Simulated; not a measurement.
## Ba3EuAl16 (Eu on 25 % of the Ba sites, one arrangement): unfolded bands

Wanted: the spectral function A(k,E) of Ba3EuAl16 (Eu on 25 % of the Ba sites, one arrangement) along the parent's path. Spin–orbit coupling is left out of the bands unless a step names it.

Program: an electronic-structure code. Level of theory: DFT, PBE+U, plane-wave PAW, default files, scalar-relativistic, in the first sound run; inputs show where later runs differ. Results are calculated unless marked as measured.

Report form: the programs' logs are mostly left out.

The structure was built from a prototype and need not be the compound's stable phase.

### Step 1. The structure

It takes space group Immm (No. 71, orthorhombic). The conventional cell has a = 6.373 Å, b = 11.314 Å, c = 12.746 Å, α = 90.00°, β = 90.00°, γ = 90.00°. Nearest to Eu lie 16 Al at 3.46 to 3.62 Å. Ba has 16 Al at 3.46 to 3.62 Å nearest. Nearest to Ba lie 16 Al at 3.46 to 3.62 Å. Al has 5 Al at 2.69 to 2.71 Å and 4 Ba at 3.46 Å nearest. Al has 5 Al at 2.69 to 2.71 Å and 3 Ba at 3.46 Å and 1 Eu at 3.46 Å nearest. Nearest to Al lie 5 Al at 2.69 to 2.71 Å and 2 Ba at 3.46 Å and 2 Eu at 3.46 Å. It derives from BaAl4. How the cell was made: substitutional alloy; site: Ba; solute: Eu; fraction 0.25; sites picked by the rule 'layered', which a small cell need not show; lattice typed at the start. Farther neighbours are not listed.

### Step 2. Relaxing the atoms

Atoms near a foreign or missing neighbour move off the ideal sites, so they are relaxed first.

Input file input.yaml:

```yaml
crystal:
  lattice:
    - [4.5064342557, -4.5064342557, 0.0]
    - [-2.2532171278, -6.7596513835, 5.6571461637]
    - [-6.7596513835, -2.2532171278, -5.6571461637]
  atoms:
    - { symbol: Eu, position: [0.5, 0.75, 0.75], spin: 7.0 }
    - { symbol: Ba, position: [0.0, 0.5, 0.5] }
    - { symbol: Ba, position: [0.5, 0.25, 0.25] }
    - { symbol: Ba, position: [0.0, 0.0, 0.0] }
    - { symbol: Al, position: [0.88006012, 0.36993988, 0.13006012] }
    - { symbol: Al, position: [0.38006012, 0.11993988, 0.88006012] }
    - { symbol: Al, position: [0.88006012, 0.86993988, 0.63006012] }
    - { symbol: Al, position: [0.38006012, 0.61993988, 0.38006012] }
    - { symbol: Al, position: [0.11993988, 0.13006012, 0.36993988] }
    - { symbol: Al, position: [0.61993988, 0.88006012, 0.11993988] }
    - { symbol: Al, position: [0.11993988, 0.63006012, 0.86993988] }
    - { symbol: Al, position: [0.61993988, 0.38006012, 0.61993988] }
    - { symbol: Al, position: [0.0, 0.875, 0.375] }
    - { symbol: Al, position: [0.5, 0.625, 0.125] }
    - { symbol: Al, position: [0.0, 0.375, 0.875] }
    - { symbol: Al, position: [0.5, 0.125, 0.625] }
    - { symbol: Al, position: [0.5, 0.875, 0.375] }
    - { symbol: Al, position: [0.0, 0.625, 0.125] }
    - { symbol: Al, position: [0.5, 0.375, 0.875] }
    - { symbol: Al, position: [0.0, 0.125, 0.625] }
magnetization:
  spin_polarized: true
kpoints:
  mp_grid: { grid: [6, 6, 6] }
scf:
  occupations: { method: fermi_dirac, width: 0.05 }
  n_extra_bands: 22
hamiltonian:
  xc: pbe
  pseudopotentials: { kind: paw }
  hubbard: [{ species: Eu, l: f, u_eff: 6 }]
output:
  forces: true
relax:
  f_tol: 0.04
  max_steps: 40
```

Launch:

```
$ dft run input.yaml --threads 8 --pin off --max-ram 12288MiB --backend cpu --events-out ev --progress --plain --runs-dir out
```

Run time: 2 min. Hardware: 8 threads of AMD EPYC 7B13 (Zen 3), shared host; peak memory 4.2 GiB; 15 min of CPU time.

The steps of the relaxation:

| step | energy less that of the first step (eV) | largest force component (eV/Å) |
| --- | --- | --- |
| 1 | 0.0000 | 0.3263 |
| 2 | -0.0354 | 0.1397 |
| 3 | -0.0394 | 0.0087 |
| 3 | -0.0394 | 0.0087 |

The run keeps the 8 symmetry operations that it works with, so distortions that break them were not tested.

The atoms that moved most (Å):

| atom | dx | dy | dz | length |
| --- | --- | --- | --- | --- |
| Al12 | -0.020 | -0.020 | 0.025 | 0.038 |
| Al8 | -0.020 | -0.020 | -0.025 | 0.038 |
| Al6 | 0.020 | 0.020 | -0.025 | 0.038 |
| Al10 | 0.020 | 0.020 | 0.025 | 0.038 |
| Al7 | 0.000 | 0.000 | -0.034 | 0.034 |
| Al11 | 0.000 | 0.000 | 0.034 | 0.034 |
| Al9 | 0.000 | 0.000 | 0.018 | 0.018 |
| Al5 | 0.000 | 0.000 | -0.018 | 0.018 |

Numbers from this step:

```yaml
free_energy: -35219.9367 eV
energy_at_zero_smearing: -35219.9138 eV
smearing_term_ts: 0.04594 eV
fermi_energy: 7.586 eV
magnetization: 7.053 μB
absolute_magnetization: 7.362 μB
symmetry_operations: 8
```

The relaxation ends 2.0 meV an atom lower, with a largest force component of 0.0087 eV/Å.

### Step 3. Unfolding onto the small cell

The supercell folds the bands of 4 small cells together. Projecting each state on the small cell's wave vectors undoes that and gives the initial-state part of what angle-resolved photoemission maps, without matrix elements.

Input file input.yaml:

```yaml
crystal:
  lattice:
    - [4.5064342557, -4.5064342557, 0.0]
    - [-2.2532171278, -6.7596513835, 5.6571461637]
    - [-6.7596513835, -2.2532171278, -5.6571461637]
  atoms:
    - { symbol: Eu, position: [0.5, 0.75, 0.75], spin: 7.0 }
    - { symbol: Ba, position: [0.0, 0.5002566063, 0.5002566063] }
    - { symbol: Ba, position: [0.5, 0.25, 0.25] }
    - { symbol: Ba, position: [0.0, -0.0002566063, -0.0002566063] }
    - { symbol: Al, position: [0.8816244077, 0.3683755923, 0.1316244077] }
    - { symbol: Al, position: [0.3822945656, 0.1154841575, 0.8800732887] }
    - { symbol: Al, position: [0.8830659914, 0.8669340086, 0.6330659914] }
    - { symbol: Al, position: [0.3822945656, 0.6199267113, 0.3845158425] }
    - { symbol: Al, position: [0.1183755923, 0.1316244077, 0.3683755923] }
    - { symbol: Al, position: [0.6177054344, 0.8800732887, 0.1154841575] }
    - { symbol: Al, position: [0.1169340086, 0.6330659914, 0.8669340086] }
    - { symbol: Al, position: [0.6177054344, 0.3845158425, 0.6199267113] }
    - { symbol: Al, position: [0.0002976235, 0.8751617109, 0.3759724699] }
    - { symbol: Al, position: [0.4994868646, 0.6248382891, 0.1240275301] }
    - { symbol: Al, position: [-0.0002976235, 0.3759724699, 0.8751617109] }
    - { symbol: Al, position: [0.5005131354, 0.1240275301, 0.6248382891] }
    - { symbol: Al, position: [0.5005131354, 0.8751617109, 0.3759724699] }
    - { symbol: Al, position: [-0.0002976235, 0.6248382891, 0.1240275301] }
    - { symbol: Al, position: [0.4994868646, 0.3759724699, 0.8751617109] }
    - { symbol: Al, position: [0.0002976235, 0.1240275301, 0.6248382891] }
magnetization:
  spin_polarized: true
kpoints:
  mp_grid: { grid: [6, 6, 6] }
scf:
  occupations: { method: fermi_dirac, width: 0.05 }
  n_extra_bands: 23
hamiltonian:
  xc: pbe
  pseudopotentials: { kind: paw }
  hubbard: [{ species: Eu, l: f, u_eff: 6 }]
output:
  forces: true
  stress: true
  efg: { contact_densities: true }
  dos:
    projected:
      site_lists:
        Eu1: [0]
        Ba2: [1, 3]
        Ba3: [2]
        Al5: [4, 8]
        Al6: [5, 7, 9, 11]
        Al7: [6, 10]
        Al13: [12, 13, 14, 15, 16, 17, 18, 19]
    de: 0.05
    e_range: [-30, 12]
    method: { smearing: { sigma: 0.1, scheme: gaussian } }
  eigenstates:
    kpoints:
      - [0.0, 0.0, 0.0]
      - [0.0, -0.08333333, -0.08333333]
      - [0.0, -0.16666667, -0.16666667]
      - [0.0, -0.25, -0.25]
      - [0.0, -0.33333333, -0.33333333]
      - [0.0, -0.41666667, -0.41666667]
      # [... 33 more points ...]
      - [0.35056667, 0.32471667, -0.02585]
      - [0.42068, 0.28966, -0.13102]
    e_range: [-9.0, 4.0]
    unfold: { supercell_matrix: [[-1, 1, 0], [-1, 0, -2], [-1, -2, -2]] }
```

Run time: 95 s. Hardware: 8 threads; peak memory 3.8 GiB.

This step gave:

| Quantity | Value |
| --- | --- |
| pressure | 0.4136 GPa |
| zero of energy | Fermi level |
| share of occupied states in no projected shell | 0.0137 of the occupied states in the window |
| DOS at the Fermi level | 5.624 states/eV/cell |

A(k,E), total, spin up over k along the path and E. Zero: Fermi level.

Values in eV⁻¹, 12 rows by 16 columns, each cell a mean:
```
0.44 1.27 1.99 1.09 1.06 1.70 1.61 1.82 0.41 0.89 0.71 0.49 0.49 1.54 2.88 1.67
1.04 1.64 0.80 1.32 1.30 0.27 0.43 0.94 2.18 1.86 1.26 0.77 0.68 1.71 2.49 3.09
1.79 0.78 0.54 0.58 0.63 0.72 0.82 0.94 1.09 0.86 1.21 2.17 2.73 1.69 1.35 1.43
1.46 1.13 0.26 0.21 0.19 0.43 0.32 0.48 2.08 1.72 1.53 1.17 0.65 1.52 1.81 1.44
1.11 1.46 2.10 1.61 1.64 1.76 1.50 1.65 1.45 1.79 1.40 1.29 1.57 1.52 1.65 2.17
2.97 2.22 2.30 2.71 2.30 2.49 2.87 2.65 1.64 1.88 2.39 3.15 3.61 3.21 2.08 1.85
0.64 1.17 0.53 0.34 0.70 0.41 0.47 1.06 1.33 1.06 1.24 0.68 0.47 0.24 0.56 0.20
1.64 1.67 1.76 1.02 0.45 0.35 0.98 0.95 0.67 0.74 0.83 1.36 0.18 0.08 0.42 0.67
0.13 0.22 0.83 1.86 2.46 2.55 1.29 0.19 0.11 0.39 0.63 0.20 0.57 0.09 0.12 0.44
0.05 0.06 0.10 0.50 1.01 1.02 1.41 1.16 0.49 0.64 0.08 0.05 0.36 0.80 0.84 0.88
0.04 0.07 0.43 0.58 0.12 0.11 0.16 0.75 1.41 0.49 0.06 0.04 0.07 0.23 0.28 0.81
0.14 0.67 0.54 0.06 0.04 0.04 0.05 0.06 0.09 0.53 0.60 0.12 0.51 0.85 0.79 0.25
```
Columns: k along the path (Å⁻¹) from 0 to 3.85 (not evenly spaced); rows upwards: E (eV) from -8.7 to 2.79.

A(k,E), total, spin dn over k along the path and E. Zero: Fermi level.

Values in eV⁻¹, 12 rows by 16 columns, each cell a mean:
```
0.25 1.26 1.88 1.09 1.23 1.63 1.65 1.88 0.42 0.96 0.68 0.26 0.36 1.49 2.98 1.84
1.09 1.58 0.83 1.37 1.14 0.21 0.34 0.84 2.22 1.83 1.29 0.82 0.73 2.00 2.47 2.93
1.74 0.74 0.48 0.48 0.59 0.75 0.84 0.93 1.10 0.89 1.17 2.13 2.78 1.57 1.30 1.37
1.40 1.20 0.24 0.16 0.14 0.35 0.25 0.42 1.98 1.63 1.52 1.10 0.53 1.41 1.78 1.42
0.94 1.17 1.93 1.47 1.48 1.57 1.33 1.45 1.25 1.58 1.15 1.14 1.27 1.18 1.38 1.97
1.56 0.82 0.86 1.27 0.90 1.11 1.46 1.26 0.24 0.52 1.07 1.72 2.34 1.95 0.70 0.44
0.56 1.15 0.48 0.24 0.57 0.30 0.38 0.99 1.32 0.99 1.12 0.62 0.35 0.14 0.47 0.11
1.61 1.59 1.73 1.02 0.44 0.34 0.96 0.92 0.58 0.66 0.77 1.33 0.16 0.06 0.40 0.70
0.11 0.20 0.80 1.83 2.44 2.54 1.27 0.18 0.10 0.38 0.60 0.18 0.57 0.08 0.11 0.38
0.05 0.06 0.10 0.50 1.00 1.01 1.40 1.18 0.50 0.63 0.07 0.05 0.34 0.81 0.85 0.88
0.04 0.06 0.44 0.57 0.12 0.11 0.16 0.72 1.39 0.50 0.06 0.04 0.07 0.22 0.27 0.81
0.19 0.68 0.53 0.06 0.04 0.04 0.04 0.06 0.08 0.52 0.61 0.17 0.52 0.85 0.79 0.24
```
Columns: k along the path (Å⁻¹) from 0 to 3.85 (not evenly spaced); rows upwards: E (eV) from -8.7 to 2.79.

Peaks of A(k,E) at the labelled points: for each region the eleven nearest the zero at most, each over 6 % of that point's highest, and the highest may be left out; weight and spread sum the levels within three half widths or 0.3 eV, so near peaks share levels. Peaks of the spectral function, the first 40 of 48 rows:

| point | weight on | E (eV) | A (1/eV) | weight near the peak | rms spread of levels (eV) |
| --- | --- | --- | --- | --- | --- |
| Γ | total | -4.24 | 7.348 | 3.94 | 0.061 |
| Γ | total | -2.28 | 11.95 | 5.795 | 0.044 |
| Γ | total | -1.5 | 4.262 | 1.98 | 0.088 |
| Γ | total | -0.52 | 4.368 | 1.994 | 0.039 |
| Γ | total | 0.64 | 9.493 | 5.849 | 0.157 |
| X | total | -6.34 | 4.53 | 2.038 | 0.031 |
| X | total | -5.4 | 6.017 | 5.949 | 0.152 |
| X | total | -5.12 | 9.101 | 5.949 | 0.152 |
| X | total | -3 | 4.562 | 1.976 | 0.019 |
| X | total | -2.3 | 4.37 | 3.67 | 0.204 |
| X | total | -1.9 | 5.829 | 5.415 | 0.257 |
| X | total | -1.7 | 5.52 | 3.963 | 0.133 |
| X | total | 1.04 | 3.276 | 1.988 | 0.128 |
| X | total | 1.88 | 6.234 | 3.847 | 0.102 |
| P | total | -6.3 | 4.53 | 1.996 | 0.002 |
| P | total | -5.28 | 12.03 | 5.982 | 0.056 |
| P | total | -2.72 | 4.982 | 3.043 | 0.17 |
| P | total | -2.34 | 3.865 | 3.797 | 0.238 |
| P | total | -1.8 | 8.274 | 4.47 | 0.142 |
| P | total | -0.06 | 3.807 | 1.967 | 0.093 |
| P | total | 2.46 | 7.411 | 3.848 | 0.073 |
| N | total | -7.02 | 7.675 | 3.976 | 0.051 |
| N | total | -3.88 | 4.448 | 2.903 | 0.16 |
| N | total | -3.52 | 3.559 | 3.971 | 0.238 |
| N | total | -3.44 | 3.551 | 2.983 | 0.211 |
| N | total | -2.3 | 3.593 | 1.766 | 0.095 |
| N | total | -1.34 | 4.668 | 2.036 | 0.034 |
| N | total | -0.44 | 8.758 | 5.949 | 0.144 |
| N | total | 1.06 | 10.46 | 5.947 | 0.086 |
| M | total | -8.2 | 4.257 | 1.99 | 0.016 |
| M | total | -6.66 | 4.263 | 1.986 | 0.012 |
| M | total | -2.12 | 10.3 | 7.697 | 0.152 |
| M | total | -0.5 | 5.513 | 3.932 | 0.143 |
| M | total | -0.28 | 5.168 | 3.932 | 0.143 |
| M | total | 0.9 | 8.705 | 4.062 | 0.037 |
| M | total | 1.7 | 6.182 | 3.928 | 0.113 |
| M | total | 1.86 | 6.117 | 3.921 | 0.111 |
| M | total | 2.56 | 4.099 | 2.112 | 0.117 |
| S | total | -6.62 | 4.396 | 1.958 | 0.021 |
| S | total | -4.76 | 3.852 | 1.991 | 0.081 |

The DOS has structure finer than the step of the table below, so its rows give means over 1 eV, whole bins alone (the curve runs from -29.4 to 2.52 eV). Peaks (eV: height): total -27.6: 30.9, -13.0: 57.9, -2.3: 34.3, 1.6: 15.7; Al 3p -2.8: 6.65, -2.0: 12.4, 0.9: 5.79, 1.5: 7.76; Al 3s -6.2: 3.89, -4.8: 2.84, 0.9: 3.15, 2.2: 2.79; Ba 5p -13.0: 53.8; Eu 4f -2.3: 25.5.

* holds the states left over by the projection beside any projected weight of its own. Table of DOS by E, zero at the Fermi level; means over each step; 7 of 12 lines; values in states/eV/cell:

| E (eV) | total | Al 3p | Al 3s | Ba 5p | Eu 4f | Eu 6p* | Eu 5d |
| --- | --- | --- | --- | --- | --- | --- | --- |
| -28 | 4.49 | 0.372 | 0.00782 | 1.9e-4 | 4.4e-5 | 0 | 0.00665 |
| -27 | 1.51 | 0.124 | 0.00243 | 6.7e-5 | 0 | 0 | 0.00228 |
| -26 | 0 | 0 | 0 | 0 | 0 | 0 | 0 |
| -25 | 0 | 0 | 0 | 0 | 0 | 0 | 0 |
| -24 | 0 | 0 | 0 | 0 | 0 | 0 | 0 |
| -23 | 0 | 0 | 0 | 0 | 0 | 0 | 0 |
| -22 | 0 | 0 | 0 | 0 | 0 | 0 | 0 |
| -21 | 0 | 0 | 0 | 0 | 0 | 0 | 0 |
| -20 | 2.26 | 0.0385 | 0.00362 | 0 | 0 | 0 | 4.3e-5 |
| -19 | 0.739 | 0.0126 | 0.00120 | 0 | 0 | 0 | 1.5e-5 |
| -18 | 0.00460 | 1.1e-4 | 1.1e-5 | 0 | 0 | 0 | 0 |
| -17 | 3.00 | 0.0721 | 0.00771 | 1.2e-4 | 0 | 0 | 9.2e-5 |
| -16 | 0 | 0 | 0 | 0 | 0 | 0 | 0 |
| -15 | 0 | 0 | 0 | 0 | 0 | 0 | 0 |
| -14 | 0 | 0 | 0 | 0 | 0 | 0 | 0 |
| -13 | 18.0 | 1.02 | 0.201 | 16.7 | 2.7e-4 | 0.00267 | 0.0180 |
| -12 | 4.6e-4 | 0 | 0 | 4.4e-4 | 0 | 0 | 0 |
| -11 | 0 | 0 | 0 | 0 | 0 | 0 | 0 |
| -10 | 0 | 0 | 0 | 0 | 0 | 0 | 0 |
| -9 | 0.657 | 0.114 | 0.377 | 0 | 0 | 0.00166 | 0.00196 |
| -8 | 3.60 | 1.22 | 1.91 | 0 | 3.6e-4 | 0.0208 | 0.0390 |
| -7 | 4.49 | 1.86 | 2.24 | 0 | 0.00132 | 0.0345 | 0.113 |
| -6 | 5.72 | 2.54 | 2.68 | 0 | 0.00370 | 0.0506 | 0.165 |
| -5 | 4.98 | 2.53 | 2.07 | 0 | 0.0114 | 0.0569 | 0.110 |
| -4 | 6.00 | 3.39 | 2.15 | 0 | 0.0335 | 0.0814 | 0.121 |
| -3 | 7.47 | 4.99 | 1.45 | 0 | 0.448 | 0.115 | 0.132 |
| -2 | 18.1 | 9.77 | 0.862 | 0 | 6.41 | 0.314 | 0.339 |
| -1 | 9.44 | 7.59 | 0.646 | 0 | 0.0602 | 0.499 | 0.475 |
| 0 | 6.09 | 3.86 | 1.08 | 0 | 0.0166 | 0.656 | 0.363 |
| 1 | 11.0 | 5.46 | 2.55 | 0 | 0.0166 | 1.86 | 0.784 |
| 2 | 13.5 | 6.42 | 2.51 | 0 | 0.0169 | 3.08 | 1.03 |

This run's widths, added to any smearing of the DOS itself: Gaussian 0.6 eV, Lorentzian 0.1 eV plus 0.08 an eV of depth. The intensity by binding energy, zero at the Fermi level; values in % of the maximum within 13 eV:

| binding energy (eV) | 21.2 eV | 150 eV | 1486.7 eV | 5950 eV |
| --- | --- | --- | --- | --- |
| -1 | 1.57 | 0.612 | 0.889 | 0.473 |
| 0 | 18.9 | 3.06 | 3.78 | 1.81 |
| 1 | 55.7 | 10.2 | 10.2 | 3.68 |
| 2 | 88.2 | 71.2 | 70.5 | 8.97 |
| 3 | 41.2 | 23.2 | 24.7 | 5.84 |
| 4 | 32.8 | 7.36 | 10.6 | 5.66 |
| 5 | 29.6 | 5.37 | 9.06 | 5.53 |
| 6 | 34.1 | 5.22 | 9.91 | 6.42 |
| 7 | 27.8 | 4.28 | 8.81 | 6.03 |
| 8 | 18.2 | 3.10 | 7.32 | 5.56 |
| 9 | 6.27 | 1.25 | 4.59 | 4.25 |
| 10 | 1.81 | 0.605 | 4.77 | 5.11 |
| 11 | 0.928 | 0.735 | 9.20 | 10.2 |
| 12 | - | 1.96 | 30.5 | 34.1 |
| 13 | - | 5.51 | 89.3 | 99.8 |
| 14 | - | 1.88 | 29.9 | 33.6 |
| 15 | - | 0.674 | 10.8 | 12.6 |
| 16 | - | 0.527 | 9.84 | 12.4 |
| 17 | - | 0.827 | 19.0 | 25.0 |
| 18 | - | 0.638 | 14.4 | 19.1 |
| 19 | - | 0.652 | 15.1 | 20.1 |
| 20 | - | 0.639 | 14.7 | 19.6 |
| 21 | - | 0.332 | 6.06 | 8.15 |
| 22 | - | 0.255 | 3.39 | 4.67 |
| 23 | - | 0.272 | 2.72 | 3.91 |
| 24 | - | 0.361 | 2.90 | 4.39 |
| 25 | - | 0.582 | 4.08 | 6.43 |
| 26 | - | 1.16 | 7.55 | 12.3 |
| 27 | - | 2.50 | 15.7 | 25.9 |
| 28 | - | 2.68 | 16.8 | 27.6 |
| 29 | - | 1.28 | 8.08 | 13.2 |

Maxima picked by a test of local sharpness, so broad peaks and shoulders can be missing; peaks within 0.45 eV of a curve's cut are left out. Valence peaks, by row:

| photon energy (eV) | binding energy (eV) | height (% of the maximum within 13 eV) | main shell | its share (%) |
| --- | --- | --- | --- | --- |
| 21.2 | 6.2 | 35.18 | Al 3s | 57.62 |
| 21.2 | 4.35 | 34.01 | Al 3s | 55.16 |
| 21.2 | 2.25 | 100 | Eu 4f | 62.5 |
| 150 | 13 | 5.533 | Ba 5p | 88.63 |
| 150 | 2.3 | 100 | Eu 4f | 93.13 |
| 1487 | 27.55 | 18.71 | Ba 5s | 97.25 |
| 1487 | 19.5 | 17.6 | Eu 5p | 92.97 |
| 1487 | 17.25 | 20.11 | Eu 5p | 89.19 |
| 1487 | 13 | 89.66 | Ba 5p | 98.31 |
| 1487 | 6.25 | 10.24 | Al 3s | 74.45 |
| 1487 | 2.3 | 100 | Eu 4f | 93.3 |
| 5950 | 27.55 | 30.83 | Ba 5s | 98.07 |
| 5950 | 19.5 | 23.51 | Eu 5p | 93.4 |
| 5950 | 17.25 | 26.57 | Eu 5p | 90.58 |
| 5950 | 13 | 100.2 | Ba 5p | 98.43 |
| 5950 | 2.3 | 11.3 | Eu 4f | 66.09 |

The intensity has structure finer than the step of the table below, so its rows give means over 2 eV, whole bins alone (the curve runs from -29.4 to 1.43 eV). Peaks (eV: height): Al K-beta -1.7: 99.9; Al K-beta, E along x -1.8: 93.9; Al K-beta, E along y -1.8: 93.9; Al K-beta, E along z -1.6: 113; Al L2,3 -6.3: 99.8, -4.5: 91.8.

Shapes are the site's partial DOS without matrix elements, which overweights lines from ligand s bands. Table of intensity by emission energy less the core level's binding energy, zero at the Fermi level; means over each step; values in % of the unpolarised maximum:

| emission energy less the core level's binding energy (eV) | Al K-beta | Al K-beta, E along x | Al K-beta, E along y | Al K-beta, E along z | Al L2,3 |
| --- | --- | --- | --- | --- | --- |
| -28 | 1.19 | 1.19 | 1.19 | 1.19 | 0.175 |
| -26 | 0.739 | 0.737 | 0.737 | 0.742 | 0.153 |
| -24 | 0.319 | 0.316 | 0.316 | 0.324 | 0.148 |
| -22 | 0.282 | 0.278 | 0.278 | 0.289 | 0.189 |
| -20 | 0.432 | 0.426 | 0.426 | 0.444 | 0.296 |
| -18 | 0.600 | 0.591 | 0.591 | 0.615 | 0.436 |
| -16 | 0.790 | 0.777 | 0.777 | 0.814 | 0.647 |
| -14 | 2.78 | 2.72 | 2.72 | 2.88 | 2.46 |
| -12 | 3.06 | 3.06 | 3.06 | 3.08 | 3.02 |
| -10 | 2.59 | 2.57 | 2.57 | 2.63 | 6.92 |
| -8 | 12.4 | 13.2 | 13.2 | 10.8 | 57.1 |
| -6 | 24.9 | 25.3 | 25.3 | 24.0 | 86.2 |
| -4 | 39.9 | 37.1 | 37.1 | 45.4 | 77.5 |
| -2 | 82.9 | 78.0 | 78.0 | 92.8 | 38.4 |
| 0 | 32.5 | 30.0 | 30.0 | 36.8 | 15.1 |

Sums over each group's atoms; left-over states aren't shared out by site. Site centres, by row:

| group | element | shell | occupied states | centre of occupied part (eV) | centre up to the window's top (eV) |
| --- | --- | --- | --- | --- | --- |
| Eu1 | Eu | 6s | 0.3337 | -5.126 | -2.113 |
| Eu1 | Eu | 5p | 5.858 | -18.41 | -18.41 |
| Eu1 | Eu | 5d | 1.652 | -3.139 | -0.5561 |
| Eu1 | Eu | 4f | 6.979 | -2.312 | -2.29 |
| Ba2 | Ba | 5s | 3.601 | -27.56 | -27.56 |
| Ba2 | Ba | 6s | 0.7992 | -6.854 | -4.381 |
| Ba2 | Ba | 5p | 11.14 | -12.99 | -12.99 |
| Ba2 | Ba | 6p | 0.6981 | -4.621 | -3.974 |
| Ba3 | Ba | 5s | 1.803 | -27.57 | -27.57 |
| Ba3 | Ba | 6s | 0.4047 | -6.845 | -4.281 |
| Ba3 | Ba | 5p | 5.58 | -12.99 | -12.99 |
| Ba3 | Ba | 6p | 0.3381 | -4.596 | -3.964 |
| Al5 | Al | 3s | 1.923 | -5.47 | -3.682 |
| Al5 | Al | 3p | 5.032 | -3.709 | -2.308 |
| Al6 | Al | 3s | 3.741 | -5.458 | -3.712 |
| Al6 | Al | 3p | 9.826 | -3.588 | -2.266 |
| Al7 | Al | 3s | 1.8 | -5.537 | -3.649 |
| Al7 | Al | 3p | 4.757 | -3.546 | -2.229 |
| Al13 | Al | 3s | 7.52 | -5.111 | -3.143 |
| Al13 | Al | 3p | 17.81 | -3.686 | -2.225 |

Broadened DOS, unweighted empty DOS against E, zero at the Fermi level; read off at these points:

| E (eV) | broadened DOS, unweighted empty DOS (states/eV/cell) |
| --- | --- |
| -0.93 | 9.3e-4 |
| -0.82 | 0.00392 |
| -0.62 | 0.0451 |
| -0.53 | 0.125 |
| -0.42 | 0.302 |
| -0.23 | 1.21 |
| -0.12 | 2.04 |
| -0.03 | 3.10 |
| 0.17 | 5.51 |
| 0.28 | 6.66 |
| 0.38 | 7.67 |
| 0.57 | 9.19 |
| 0.68 | 9.70 |
| 0.78 | 10.1 |
| 0.97 | 10.7 |
| 1.07 | 11.0 |
| 1.18 | 11.5 |
| 1.38 | 12.8 |
| 1.48 | 13.4 |
| 1.57 | 13.7 |
| 1.68 | 13.8 |
| 1.77 | 13.7 |
| 1.88 | 13.4 |

The spectra weight each projected shell by its atomic cross section (Dirac–Hartree–Slater) and angular factor, for linear light with the analyser at 10° from the polarisation. Broadening, on top of any smearing of the DOS itself: a Gaussian of 0.6 eV and a Lorentzian of 0.1 eV plus 0.08 times the binding energy (full widths), Fermi edge at 20 K. Curves are cut 10 eV under the photon energy, above any shell that the free atom's threshold puts out of reach, or at the lower edge of the window: 11.2 eV at 21.2 eV, 29.4 eV at 150 eV, 29.4 eV at 1486.7 eV and 29.4 eV at 5950 eV. A star in tables and legends marks shells that hold the states left over by the projection (1.4 % of the filled ones), a stand-in for orbitals that the files don't project on. Dipole terms alone, which is rough above 3 keV; no background, satellites or final-state effects.

Share of each shell in the spectrum's area (%), by photon energy:

| shell | 21.2 eV | 150 eV | 1486.7 eV | 5950 eV |
| --- | --- | --- | --- | --- |
| Al 3s | 33.4 | 11.6 | 9.6 | 6.5 |
| Al 3p | 9.6 | 16.5 | 1.8 | 0.2 |
| Ba 5s | 0.0 | 5.5 | 12.1 | 21.3 |
| Ba 5p | 0.0 | 6.2 | 37.9 | 45.0 |
| Eu 5p | 0.0 | 1.7 | 16.7 | 23.7 |
| Eu 6p* | 2.0 | 0.0 | 0.1 | 0.2 |
| Eu 5d | 35.6 | 0.0 | 1.3 | 0.6 |
| Eu 4f | 18.0 | 58.2 | 20.0 | 1.7 |

(Continued in part 2 of 2.)

[Logs are printed without paths, hosts, clocks, repeated set-up lines and the standing remarks that a program may print on its own settings, such as how far it seeks lower states.]

[Hosts, paths, dates, database ids (printed as entryN), source tags and the programs' standing remarks are cut or masked in the printed files.]

[Maps of the electrostatic potential energy from the program leave out the sawtooth potential of an applied field or a dipole correction, so their vacuum need not be flat; work functions include it.]
